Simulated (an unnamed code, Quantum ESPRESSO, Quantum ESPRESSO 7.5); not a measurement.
# Work function of Rh(100), 5 layers, one monolayer of Li on top sites

How much energy does it take to lift an electron out of Rh(100), 5 layers, one monolayer of Li on top sites, and how far do the settings matter?

Method: plane-wave DFT, PBE, GBRV ultrasoft pseudopotentials (geometry and cross-check by the unnamed code with PAW datasets; geometry under PBE), in Quantum ESPRESSO 7.5.

**1. The structure**

The cell holds 6 atoms: 5 Rh and 1 Li. Its edges and angles: a = 2.687 Å, b = 2.687 Å, c = 26.600 Å, α = 90.0°, β = 90.0°, γ = 90.0°. It derives from Rh. Vacuum lies along c.

Structure file:

```cif
data_structure
_symmetry_space_group_name_H-M 'P 1'
_symmetry_Int_Tables_number 1
_cell_length_a 2.6870
_cell_length_b 2.6870
_cell_length_c 26.6000
_cell_angle_alpha 90.000
_cell_angle_beta 90.000
_cell_angle_gamma 90.000
_cell_volume 192.05
loop_
_atom_site_label
_atom_site_type_symbol
_atom_site_fract_x
_atom_site_fract_y
_atom_site_fract_z
_atom_site_occupancy
Rh1 Rh 0.00000 0.00000 0.31203 1
Rh2 Rh 0.50000 0.50000 0.38346 1
Rh3 Rh 0.00000 0.00000 0.45489 1
Rh4 Rh 0.50000 0.50000 0.52632 1
Rh5 Rh 0.00000 0.00000 0.59774 1
Li6 Li 0.00000 0.00000 0.69925 1
```

**2. Relaxation with the unnamed code**

A relaxation in the unnamed code fixes the structure of this slab for the runs on it.

The input, input.yaml:

```yaml
crystal:
  lattice:
    - [2.6870057685, 0.0, 0.0]
    - [0.0, 2.6870057685, 0.0]
    - [0.0, 0.0, 26.6]
  atoms:
    - { symbol: Rh, position: [0.0, 0.0, 0.3120300752] }
    - { symbol: Rh, position: [0.5, 0.5, 0.3834586466] }
    - { symbol: Rh, position: [0.0, 0.0, 0.454887218] }
    - { symbol: Rh, position: [0.5, 0.5, 0.5263157895] }
    - { symbol: Rh, position: [0.0, 0.0, 0.5977443609] }
    - { symbol: Li, position: [0.0, 0.0, 0.6992481203] }
kpoints:
  mp_grid: { grid: [10, 10, 1] }
hamiltonian:
  xc: pbe
scf:
  occupations: { method: fermi_dirac, width: 0.1 }
  convergence: { dr2_threshold: 1.0e-08 }
efield:
  axis: 3
  dipole_correction: true
  ramp_position: 0.97
  ramp_width: 0.04
relax:
  f_tol: 0.01
  constraints: [{ sites: [0, 1, 2] }]
output:
  write_potential: true
  write_density: true
  volumetric_format: npy
```

Launch:

```
> dft run input.yaml --threads 4 --pin off --max-ram 8192MiB --backend cpu --events-out ev --progress --plain --runs-dir out
```

Numbers of over 12 decimals in the logs are rounded to 6 here.

Output:

```text
Engine: dft, aarch64-unknown-linux-gnu
Pseudopotentials: kind: paw
Pseudopotential: Rh, paw, valence charge 17, recommended cutoff 420 eV (normal), Rh.paw
Pseudopotential: Li, paw, valence charge 3, recommended cutoff 420 eV (normal), Li.paw
Functional definition: PBE
  parameter kappa = 0.804
  parameter beta = 0.066725
  exchange = pbe_x(kappa = kappa, mu = beta*pi^2/3)
  correlation = pbe_c(beta = beta)
Crystal: 6 atoms, lattice volume = 192.052 Å³
Basis set: ecut = 420 eV, 3797 PW (Γ), exchange–correlation on 36×36×360 points (8 copies of the dense FFT grid, shifted against one another)
Bands: 53, of which v1, the nominal top of the filled ones, is band 44 counted from 1 (43 counted from 0)
Symmetry: 8 space group operations
Space group: P4mm (ITA 99), of the structure as read, at distance tolerance 5.8e-5 Å
k-points: 21 of 100
Non-local potential: Rh, projectors of the file, l = 0: 3, l = 1: 2, l = 2: 2, l = 3: 1
Non-local potential: Li, projectors of the file, l = 0: 3, l = 1: 2, l = 2: 1
PAW form: soft (Blöchl's): semilocal exchange-correlation on the pseudo side does not see the compensation charge
PAW one-centre angular grid: Rh, 590 points (default); XC on 64 Gauss nodes
PAW one-centre angular grid: Li, 110 points (default); XC on 64 Gauss nodes
Initial density: superposition of atomic densities (neutral atoms: chi_scale 0, normalization atom), corrected by the library's trained network
Initial wavefunctions: pseudopotential atomic-orbital guess
Functional: x = pbe(κ = 0.804, μ = 0.219515), c = pbe(β = 0.066725)
SCF iter   1: F=—  HF=-32217.307809 eV  |F-HF|=—  |Δ(HF+E_count)|=         —  Δρ=7.02e-3  dr2=1.31e0  ethr=1.77e-3  p=0.050 e·Å  D=4.74e-2 V/Å  ΔV_dip=-1.26 eV  dr2_dipole=3.05e-1  V_vac-E_F(+/−)=3.43/4.69 eV  ⟨swp⟩=8.3  Hψ=4704  notcnv=0  defer=2
efield: sawtooth ramp at fractional position 0.9700 (set: `efield.ramp_position`, or a place that a band, a saddle search or an elastic batch's reference lends), width 0.0400; the density the first Hamiltonian is built on has a dipole p = 0.050 e·Å; the dipole correction subtracts the counter field D = 4.74e-2 V/Å, which shifts the + side's vacuum level by -1.26 eV against the − side's; the planar-averaged density in the ramp window peaks in size at 4.1e-5 e/Å³
preconditioner: auto → LDOS  [metal: Δε(μ)=0.018 eV  Ē_g=4.996 eV  σ=0.100 eV  W_gap=0.05  n_scr=40 (ndim 8)  ℏωp=18.2 eV  f_vac=0.499  D(μ)=8.13/eV (n_scr^D=74)  β→1.0]
SCF iter   2: F=—  HF=-32217.295820 eV  |F-HF|=—  |Δ(HF+E_count)|=   1.20e-2  Δρ=2.71e-3  dr2=1.17e-2  ethr=1.49e-3  p=0.051 e·Å  D=4.77e-2 V/Å  ΔV_dip=-1.27 eV  dr2_dipole=1.51e-5  V_vac-E_F(+/−)=3.78/5.05 eV  ⟨swp⟩=1.6  Hψ=1299  notcnv=0  defer=3
SCF iter   3: F=—  HF=-32217.296841 eV  |F-HF|=—  |Δ(HF+E_count)|=   1.02e-3  Δρ=2.12e-3  dr2=1.09e-2  ethr=1.32e-5  p=0.046 e·Å  D=4.32e-2 V/Å  ΔV_dip=-1.15 eV  dr2_dipole=1.02e-4  V_vac-E_F(+/−)=3.84/4.99 eV  ⟨swp⟩=3.3  Hψ=2444  notcnv=0  defer=6
SCF iter   4: F=—  HF=-32217.294935 eV  |F-HF|=—  |Δ(HF+E_count)|=   1.91e-3  Δρ=2.64e-4  dr2=3.10e-4  ethr=1.24e-5  p=0.047 e·Å  D=4.44e-2 V/Å  ΔV_dip=-1.18 eV  dr2_dipole=1.05e-7  V_vac-E_F(+/−)=3.85/5.03 eV  ⟨swp⟩=2.0  Hψ=1600  notcnv=0  defer=6
SCF iter   5: F=—  HF=-32217.294993 eV  |F-HF|=—  |Δ(HF+E_count)|=   5.84e-5  Δρ=1.46e-4  dr2=9.61e-5  ethr=3.53e-7  p=0.046 e·Å  D=4.36e-2 V/Å  ΔV_dip=-1.16 eV  dr2_dipole=1.23e-6  V_vac-E_F(+/−)=3.88/5.04 eV  ⟨swp⟩=2.6  Hψ=1871  notcnv=0  defer=6
SCF iter   6: F=—  HF=-32217.294705 eV  |F-HF|=—  |Δ(HF+E_count)|=   2.88e-4  Δρ=6.53e-5  dr2=1.39e-5  ethr=1.09e-7  p=0.046 e·Å  D=4.29e-2 V/Å  ΔV_dip=-1.14 eV  dr2_dipole=5.48e-7  V_vac-E_F(+/−)=3.91/5.05 eV  ⟨swp⟩=2.2  Hψ=1607  notcnv=0  defer=6
SCF iter   7: F=—  HF=-32217.294708 eV  |F-HF|=—  |Δ(HF+E_count)|=   2.35e-6  Δρ=2.87e-5  dr2=4.71e-6  ethr=1.58e-8  p=0.045 e·Å  D=4.27e-2 V/Å  ΔV_dip=-1.14 eV  dr2_dipole=5.09e-8  V_vac-E_F(+/−)=3.91/5.05 eV  ⟨swp⟩=2.3  Hψ=1736  notcnv=0  defer=6
SCF iter   8: F=—  HF=-32217.294710 eV  |F-HF|=—  |Δ(HF+E_count)|=   2.49e-6  Δρ=1.12e-5  dr2=5.15e-7  ethr=5.35e-9  p=0.045 e·Å  D=4.26e-2 V/Å  ΔV_dip=-1.13 eV  dr2_dipole=4.19e-9  V_vac-E_F(+/−)=3.92/5.05 eV  ⟨swp⟩=2.0  Hψ=1543  notcnv=0  defer=6
SCF iter   9: F=—  HF=-32217.294710 eV  |F-HF|=—  |Δ(HF+E_count)|=   2.95e-8  Δρ=3.55e-6  dr2=9.91e-8  ethr=5.85e-10  p=0.045 e·Å  D=4.25e-2 V/Å  ΔV_dip=-1.13 eV  dr2_dipole=1.18e-8  V_vac-E_F(+/−)=3.92/5.05 eV  ⟨swp⟩=2.1  Hψ=1585  notcnv=0  defer=6
SCF iter  10: F=—  HF=-32217.294710 eV  |F-HF|=—  |Δ(HF+E_count)|=   3.46e-8  Δρ=1.56e-6  dr2=2.06e-8  ethr=1.13e-10  p=0.045 e·Å  D=4.25e-2 V/Å  ΔV_dip=-1.13 eV  dr2_dipole=2.89e-9  V_vac-E_F(+/−)=3.92/5.05 eV  ⟨swp⟩=1.8  Hψ=1267  notcnv=0  defer=6
SCF iter  11: F=-32217.294710 eV  HF=-32217.294710 eV  |F-HF|=5.97e-10  |Δ(HF+E_count)|=   3.15e-8  Δρ=5.47e-7  dr2=1.86e-9  ethr=1.14e-11  p=0.045 e·Å  D=4.25e-2 V/Å  ΔV_dip=-1.13 eV  dr2_dipole=2.52e-10  V_vac-E_F(+/−)=3.92/5.05 eV  ⟨swp⟩=9.3  Hψ=7308  notcnv=0
SCF 1 converged in 11 iterations: F = -32217.294710 eV  dr2 = 1.86e-9
  greatest PAW one-centre occupation: 1.000 electrons in one spin orbital (limit 2), on the Rh atom at site 2 (counted from 0), in its partial waves of l = 0
relax step   1: F+E_penalty+E_count = -32217.29471019 eV  Δ(F+E_penalty+E_count) = +0.000e0 eV  max|allowed force component| = 7.476e-1 eV/Å  Δτ_max = 0.0000 Å  (11 SCF iters, accepted)
Initial density: handed on by an earlier stage of this run
Initial wavefunctions: those handed on with the density
iter 1 solved again at ethr=2.07e-3 eV; its pass at ethr=3.10e-3 eV (dr2=1.82e0 eV) is discarded
SCF iter   1: F=—  HF=-32217.455989 eV  |F-HF|=—  |Δ(HF+E_count)|=         —  Δρ=1.21e-2  dr2=1.98e0  ethr=2.07e-3  p=0.045 e·Å  D=4.25e-2 V/Å  ΔV_dip=-1.13 eV  dr2_dipole=4.04e-1  V_vac-E_F(+/−)=3.95/5.08 eV  ⟨swp⟩=1.0  Hψ=3907  notcnv=0  defer=8
efield: sawtooth ramp at fractional position 0.9700 (set: `efield.ramp_position`, or a place that a band, a saddle search or an elastic batch's reference lends), width 0.0400; the density the first Hamiltonian is built on has a dipole p = 0.045 e·Å; the dipole correction subtracts the counter field D = 4.25e-2 V/Å, which shifts the + side's vacuum level by -1.13 eV against the − side's; the planar-averaged density in the ramp window peaks in size at 3.7e-6 e/Å³
preconditioner: auto → LDOS  [metal: Δε(μ)=0.019 eV  Ē_g=5.059 eV  σ=0.100 eV  W_gap=0.05  n_scr=40 (ndim 8)  ℏωp=18.2 eV  f_vac=0.505  D(μ)=8.12/eV (n_scr^D=74)  β→1.0]
[...]
SCF iter   7: F=—  HF=-32217.405014 eV  |F-HF|=—  |Δ(HF+E_count)|=   3.31e-4  Δρ=1.16e-5  dr2=8.35e-7  ethr=6.43e-9  p=0.050 e·Å  D=4.75e-2 V/Å  ΔV_dip=-1.26 eV  dr2_dipole=9.69e-8  V_vac-E_F(+/−)=3.78/5.05 eV  ⟨swp⟩=2.3  Hψ=1947  notcnv=0  defer=9
SCF iter   8: F=—  HF=-32217.405014 eV  |F-HF|=—  |Δ(HF+E_count)|=   5.52e-8  Δρ=4.95e-6  dr2=2.74e-7  ethr=9.49e-10  p=0.050 e·Å  D=4.74e-2 V/Å  ΔV_dip=-1.26 eV  dr2_dipole=6.13e-8  V_vac-E_F(+/−)=3.79/5.05 eV  ⟨swp⟩=2.0  Hψ=1577  notcnv=0  defer=9
SCF iter   9: F=—  HF=-32217.405014 eV  |F-HF|=—  |Δ(HF+E_count)|=   3.45e-8  Δρ=3.53e-6  dr2=5.26e-8  ethr=3.11e-10  p=0.050 e·Å  D=4.74e-2 V/Å  ΔV_dip=-1.26 eV  dr2_dipole=4.54e-10  V_vac-E_F(+/−)=3.79/5.05 eV  ⟨swp⟩=2.1  Hψ=1525  notcnv=0  defer=9
SCF iter  10: F=-32217.405014 eV  HF=-32217.405014 eV  |F-HF|=3.82e-9  |Δ(HF+E_count)|=   1.20e-8  Δρ=1.67e-6  dr2=6.67e-9  ethr=1.14e-11  p=0.050 e·Å  D=4.74e-2 V/Å  ΔV_dip=-1.26 eV  dr2_dipole=3.01e-11  V_vac-E_F(+/−)=3.79/5.05 eV  ⟨swp⟩=8.2  Hψ=8294  notcnv=0
SCF 3 converged in 10 iterations: F = -32217.405014 eV  dr2 = 6.67e-9
  greatest PAW one-centre occupation: 1.000 electrons in one spin orbital (limit 2), on the Rh atom at site 3 (counted from 0), in its partial waves of l = 0
relax step   3: F+E_penalty+E_count = -32217.40501418 eV  Δ(F+E_penalty+E_count) = -6.849e-3 eV  max|allowed force component| = 3.404e-2 eV/Å  Δτ_max = 0.1125 Å  (10 SCF iters, accepted)
SCF iter   1: F=—  HF=-32217.406379 eV  |F-HF|=—  |Δ(HF+E_count)|=         —  Δρ=1.10e-3  dr2=8.33e-3  ethr=5.91e-5  p=0.050 e·Å  D=4.74e-2 V/Å  ΔV_dip=-1.26 eV  dr2_dipole=3.00e-4  V_vac-E_F(+/−)=3.78/5.05 eV  ⟨swp⟩=2.5  Hψ=2081  notcnv=0  defer=8
efield: sawtooth ramp at fractional position 0.9700 (set: `efield.ramp_position`, or a place that a band, a saddle search or an elastic batch's reference lends), width 0.0400; the density the first Hamiltonian is built on has a dipole p = 0.050 e·Å; the dipole correction subtracts the counter field D = 4.74e-2 V/Å, which shifts the + side's vacuum level by -1.26 eV against the − side's; the planar-averaged density in the ramp window peaks in size at 1.3e-5 e/Å³
preconditioner: auto → LDOS  [metal: Δε(μ)=0.034 eV  Ē_g=5.075 eV  σ=0.100 eV  W_gap=0.08  n_scr=40 (ndim 8)  ℏωp=18.2 eV  f_vac=0.512  D(μ)=8.01/eV (n_scr^D=74)  β→1.0]
SCF iter   2: F=—  HF=-32217.406172 eV  |F-HF|=—  |Δ(HF+E_count)|=   2.08e-4  Δρ=8.19e-4  dr2=1.82e-3  ethr=9.46e-6  p=0.050 e·Å  D=4.69e-2 V/Å  ΔV_dip=-1.25 eV  dr2_dipole=1.10e-4  V_vac-E_F(+/−)=3.80/5.05 eV  ⟨swp⟩=2.0  Hψ=1815  notcnv=0  defer=8
SCF iter   3: F=—  HF=-32217.405870 eV  |F-HF|=—  |Δ(HF+E_count)|=   3.02e-4  Δρ=1.66e-4  dr2=1.19e-4  ethr=2.06e-6  p=0.050 e·Å  D=4.70e-2 V/Å  ΔV_dip=-1.25 eV  dr2_dipole=3.74e-6  V_vac-E_F(+/−)=3.80/5.05 eV  ⟨swp⟩=2.6  Hψ=1734  notcnv=0  defer=8
SCF iter   4: F=—  HF=-32217.405862 eV  |F-HF|=—  |Δ(HF+E_count)|=   7.84e-6  Δρ=5.97e-5  dr2=3.12e-5  ethr=1.35e-7  p=0.050 e·Å  D=4.70e-2 V/Å  ΔV_dip=-1.25 eV  dr2_dipole=2.90e-6  V_vac-E_F(+/−)=3.80/5.05 eV  ⟨swp⟩=3.0  Hψ=2020  notcnv=0  defer=8
SCF iter   5: F=—  HF=-32217.405521 eV  |F-HF|=—  |Δ(HF+E_count)|=   3.41e-4  Δρ=2.34e-5  dr2=1.30e-6  ethr=3.54e-8  p=0.050 e·Å  D=4.70e-2 V/Å  ΔV_dip=-1.25 eV  dr2_dipole=6.75e-8  V_vac-E_F(+/−)=3.80/5.05 eV  ⟨swp⟩=1.7  Hψ=1194  notcnv=0  defer=8
SCF iter   6: F=—  HF=-32217.405527 eV  |F-HF|=—  |Δ(HF+E_count)|=   5.73e-6  Δρ=1.00e-5  dr2=2.91e-7  ethr=1.47e-9  p=0.050 e·Å  D=4.71e-2 V/Å  ΔV_dip=-1.25 eV  dr2_dipole=1.29e-9  V_vac-E_F(+/−)=3.79/5.05 eV  ⟨swp⟩=2.5  Hψ=1761  notcnv=0  defer=8
SCF iter   7: F=—  HF=-32217.405527 eV  |F-HF|=—  |Δ(HF+E_count)|=   1.81e-7  Δρ=2.86e-6  dr2=2.45e-8  ethr=3.30e-10  p=0.050 e·Å  D=4.71e-2 V/Å  ΔV_dip=-1.25 eV  dr2_dipole=3.37e-13  V_vac-E_F(+/−)=3.79/5.05 eV  ⟨swp⟩=3.1  Hψ=2012  notcnv=0  defer=8
SCF iter   8: F=-32217.405527 eV  HF=-32217.405527 eV  |F-HF|=1.64e-9  |Δ(HF+E_count)|=   2.11e-9  Δρ=1.28e-6  dr2=9.52e-9  ethr=1.14e-11  p=0.050 e·Å  D=4.71e-2 V/Å  ΔV_dip=-1.25 eV  dr2_dipole=1.10e-9  V_vac-E_F(+/−)=3.79/5.05 eV  ⟨swp⟩=10.0  Hψ=7888  notcnv=0
SCF 4 converged in 8 iterations: F = -32217.405527 eV  dr2 = 9.52e-9
relax step   4: F+E_penalty+E_count = -32217.40552669 eV  Δ(F+E_penalty+E_count) = -5.125e-4 eV  max|allowed force component| = 4.003e-3 eV/Å  Δτ_max = 0.0230 Å  (8 SCF iters, accepted)
NSCF: frozen V_eff on 21 k-points
the band table was solved once a step of the walk had ended and its energy, with any forces and stress, was formed, with the checks that follow a solve (5231 applications of the Hamiltonian). They found nothing against the state; the energy, forces and stress were not computed again (output.eigenvalues in the input reference)
WARN: The output density's exchange-correlation potential varies sharply where the density is thin. Do not read a vacuum level from v_tot or v_xc, or from such a field of the output density. On a cell that repeats whose density bears no net charge and no dipole along the vacuum's axis use v_es (v_loc + v_h of the components); under efield.dipole_correction with no amplitude use v_es + v_field, which holds any externa [...]
SCF converged after 8 iterations
Free energy (F): -32217.405527 eV
Harris-Foulkes:  -32217.405527 eV  (|F-HF|=1.64e-9)
Internal energy: -32217.137563 eV  (E = F + TS)
E sigma→0 (E₀):  -32217.271545 eV
Entropy (-TS):   -0.267964 eV (-44.661 meV/atom)
Fermi energy:    5.727214 eV
Dipole field:    D = 0.047034 V/Å  (p = 0.049919 e·Å, saw-weighted, corrected)
Work function:   Φ+ = 3.7944 eV   Φ− = 5.0456 eV
Levels:          The Fermi level and band energies are counted from a zero that moves with the ramp; work functions are not
--- Per-component energies (eV) ---
  E_band       = -1896.810942
  E_kinetic    = 2885.387436
  E_local      = -175494.926793  (includes V_loc(G=0)·N_el)
  E_nonlocal   = 1743.595483
  E_hartree    = 85869.272108
  E_xc         = -1116.820411
  E_vxc        = -1401.971932  (∫ρ·V_xc dr)
  E_paw        = -17957.004427  (= ΣΔE_a)
  E_vpaw       = -1370.370064  (= ΣTr[D̂ρ^β])
  E_aug_tail   = 0.004270  (compensation charges beyond the density's cutoff)
  E_efield     = 0.001174  (sawtooth field / dipole correction)
  E_vefield    = 2.925057  (∫n·V_field dr)
  E_ewald      = 71853.353596
  E_smearing   = -0.267964  (= −TS)
  E_closure    = -0.000000  (closes the sum)
  Σ components = -32217.405527   (vs F -32217.405527, Δ=0.00e0)
--- Forces (eV/Å), atoms counted from 1 ---
  atom   1  Rh     0.00000000     0.00000000     0.30343189
  atom   2  Rh    -0.00000000     0.00000000    -0.53026717
  atom   3  Rh     0.00000000     0.00000000     0.22597944
  atom   4  Rh     0.00000000     0.00000000     0.00303812
  atom   5  Rh    -0.00000000     0.00000000    -0.00400281
  atom   6  Li    -0.00000000     0.00000000     0.00186452
  max |Σ_I F_I| component: 4.40e-5 eV/Å
--- Band table (eV; the first three rows and the last of 21) ---
  k-point 0: bands = [... 40 lower, 4.7535, 4.9380, 5.1574, 5.2339, 5.7823, 5.8471, 5.8471, 6.2367, ... 5 higher]
  k-point 1: bands = [... 40 lower, 4.6867, 4.8285, 5.3062, 5.3135, 5.3921, 5.4892, 5.9789, 6.0320, ... 5 higher]
  k-point 2: bands = [... 40 lower, 4.4428, 4.8212, 4.9933, 4.9981, 5.2178, 5.5973, 5.7430, 5.9435, ... 5 higher]
  k-point 20: bands = [... 40 lower, 6.0664, 6.7167, 6.7348, 6.7865, 7.1833, 7.2685, 9.5982, 9.5982, ... 5 higher]
--- Relaxed structure (4 steps of the walk, 4 accepted, 0 SCFs on fresh bases) ---
  F+E_penalty+E_count = -32217.40552669 eV   max|allowed force component| = 4.003e-3 eV/Å
  atoms:
    - { symbol: Rh, position: [0.0, 0.0, 0.312030] }
    - { symbol: Rh, position: [0.5, 0.5, 0.3834586466] }
    - { symbol: Rh, position: [0.0, 0.0, 0.454887218] }
    - { symbol: Rh, position: [0.5, 0.5, 0.528870] }
    - { symbol: Rh, position: [0, 0.0, 0.598297] }
    - { symbol: Li, position: [0, 0.0, 0.688556] }
```

Elapsed: 23 s, on 4 threads of Arm Neoverse V2, shared host; peak memory 0.56 GiB; 87 s of CPU time.

Step by step:

```
step  energy less that of the first step (eV)  largest force component (eV/Å)
   1                                   0.0000                          0.7476
   2                                  -0.1035                          0.1192
   3                                  -0.1103                          0.0340
   4                                  -0.1108                          0.0040
```

Forces are held to the 8 operations that the run works with; a distortion that breaks them can't arise in this run.

The atoms that moved most (Å):

```
atom     dx     dy      dz  length
 Li6  0.000  0.000  -0.284   0.284
 Rh4  0.000  0.000   0.068   0.068
 Rh5  0.000  0.000   0.015   0.015
```

The relaxation lowers the energy by 18 meV an atom. Held were the atoms numbered 1, 2 and 3; the forces quoted are those on the free ones.

Numbers from this step:

* free energy: -32217.4055 eV
* energy at zero smearing: -32217.2715 eV
* smearing term TS: 0.2680 eV
* Fermi energy: 5.727 eV
* symmetry operations: 8
* work function of the upper face: 3.794 eV
* work function of the lower face: 5.046 eV
* dipole along the normal: 0.04992 e·Å

[end of part 1 of 6]

[Logs are printed without paths, hosts, clocks, repeated set-up lines and the standing remarks that a program may print on its own settings, such as how far it seeks lower states.]

[Hosts, paths, dates, database ids (printed as entryN), source tags and the programs' standing remarks are cut or masked in the printed files.]

[Maps of the electrostatic potential energy from the unnamed code leave out the sawtooth potential of an applied field or a dipole correction, so their vacuum need not be flat; planar profiles and work functions include it.]
